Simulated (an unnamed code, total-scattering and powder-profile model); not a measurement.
# Cd3Cu: G(r) from the structure

Space group Fm-3m (no. 225), a = 6.7351 Å.

| site | atom | x | y | z |
| --- | --- | --- | --- | --- |
| 4b | Cd | 1/2 | 0 | 0 |
| 8c | Cd | 1/4 | 1/4 | 3/4 |
| 4a | Cu | 0 | 0 | 0 |

A made-up structure: cell and coordinates come from a PBE relaxation of a made-up starting structure.

Simulated PDF in the usual small-box form: Gaussian pair peaks weighted by bi bj/⟨b⟩² (atomic numbers for X-rays), the baseline −4πρ₀r, resolution damping and a Fourier cut at Qmax. Settings: X-ray weights (bi = Z), Uiso Cd 0.0044, Cu 0.004 Å², Qmax 25 Å⁻¹, Qdamp 0.01 Å⁻¹, Qbroad 0.017 Å⁻¹, δ₂ 1 Å², r up to 8.0 Å.

Q: Where are the maxima of G(r), and which pairs make the first ones?

| maximum (Å) | G (Å⁻²) | heaviest pairs near it |
| --- | --- | --- |
| 2.92 | 10.0 | Cd–Cd 2.916 Å, 5.3 per Cd on average; Cd–Cu 2.916 Å, 2.7 per Cd on average |
| 3.37 | 5.2 | Cd–Cd 3.368 Å, 4 per Cd on average; Cd–Cu 3.368 Å, 2 per Cd on average |

Weights bi bj/⟨b⟩² an atom pair: Cd–Cd 1.23, Cd–Cu 0.74, Cu–Cu 0.45.

Maxima of clear prominence from the shortest distance on, r in Å (G in Å⁻²): 2.92 (10.0), 3.37 (5.2), 4.76 (8.2), 5.59 (14.4), 6.73 (-0.4), 7.42 (11.9).

```text
 0.90  -0.59   1.00  -0.66   1.10  -0.72   1.20  -0.79
 1.30  -0.85   1.40  -0.92   1.50  -0.99   1.60  -1.04
 1.70  -1.14   1.80  -1.17   1.90  -1.26   2.00  -1.33
 2.10  -1.34   2.20  -1.51   2.30  -1.45   2.40  -1.62
 2.50  -1.67   2.60  -1.57   2.70  -1.43   2.80   3.60
 2.90   9.83   3.00   6.24   3.10  -0.86   3.20  -0.59
 3.30   3.82   3.40   4.91   3.50   0.64   3.60  -2.46
 3.70  -2.15   3.80  -2.64   3.90  -2.58   4.00  -2.47
 4.10  -2.94   4.20  -2.52   4.30  -2.99   4.40  -2.85
 4.50  -2.68   4.60  -0.84   4.70   6.11   4.80   7.17
 4.90   0.47   5.00  -2.82   5.10  -3.46   5.20  -3.32
 5.30  -3.30   5.40  -1.28   5.50   8.83   5.60  14.21
 5.70   7.18   5.80   2.44   5.90   0.93   6.00  -2.88
 6.10  -4.04   6.20  -3.83   6.30  -4.40   6.40  -4.00
 6.50  -4.17   6.60  -3.04   6.70  -0.56   6.80  -1.52
 6.90  -3.65   7.00  -4.41   7.10  -4.44   7.20   0.21
 7.30   8.02   7.40  11.80   7.50  10.75   7.60   5.42
 7.70  -2.26   7.80  -5.34   7.90  -4.70   8.00  -5.25
```
(pairs of r in Å and G in Å⁻²)

Partial contributions at the maxima (each with its share of the baseline):

```
r (Å)  Cd-Cd  Cd-Cu  Cu-Cu
 2.90    6.0    3.9   -0.1
 3.35    3.0    2.2   -0.1
 4.75    7.7   -0.8    1.2
 5.60    8.5    5.8   -0.1
 6.75    0.4   -1.2    0.3
 7.40    7.0    4.9   -0.1
```

Cost of the run (unnamed code, cell relaxation, PBE, spin-polarised, Cd3Cu, 4 atoms, k-mesh 7×7×7, cutoff 420 eV): 7.5 s of wall time on 4 threads of Intel Xeon Platinum 8259CL at 2.50GHz (Skylake/Cascade Lake), shared host.

[Logs are printed without paths, hosts, clocks, repeated set-up lines and the standing remarks that a program may print on its own settings, such as how far it seeks lower states.]

[A formula made up here can match a known compound.]
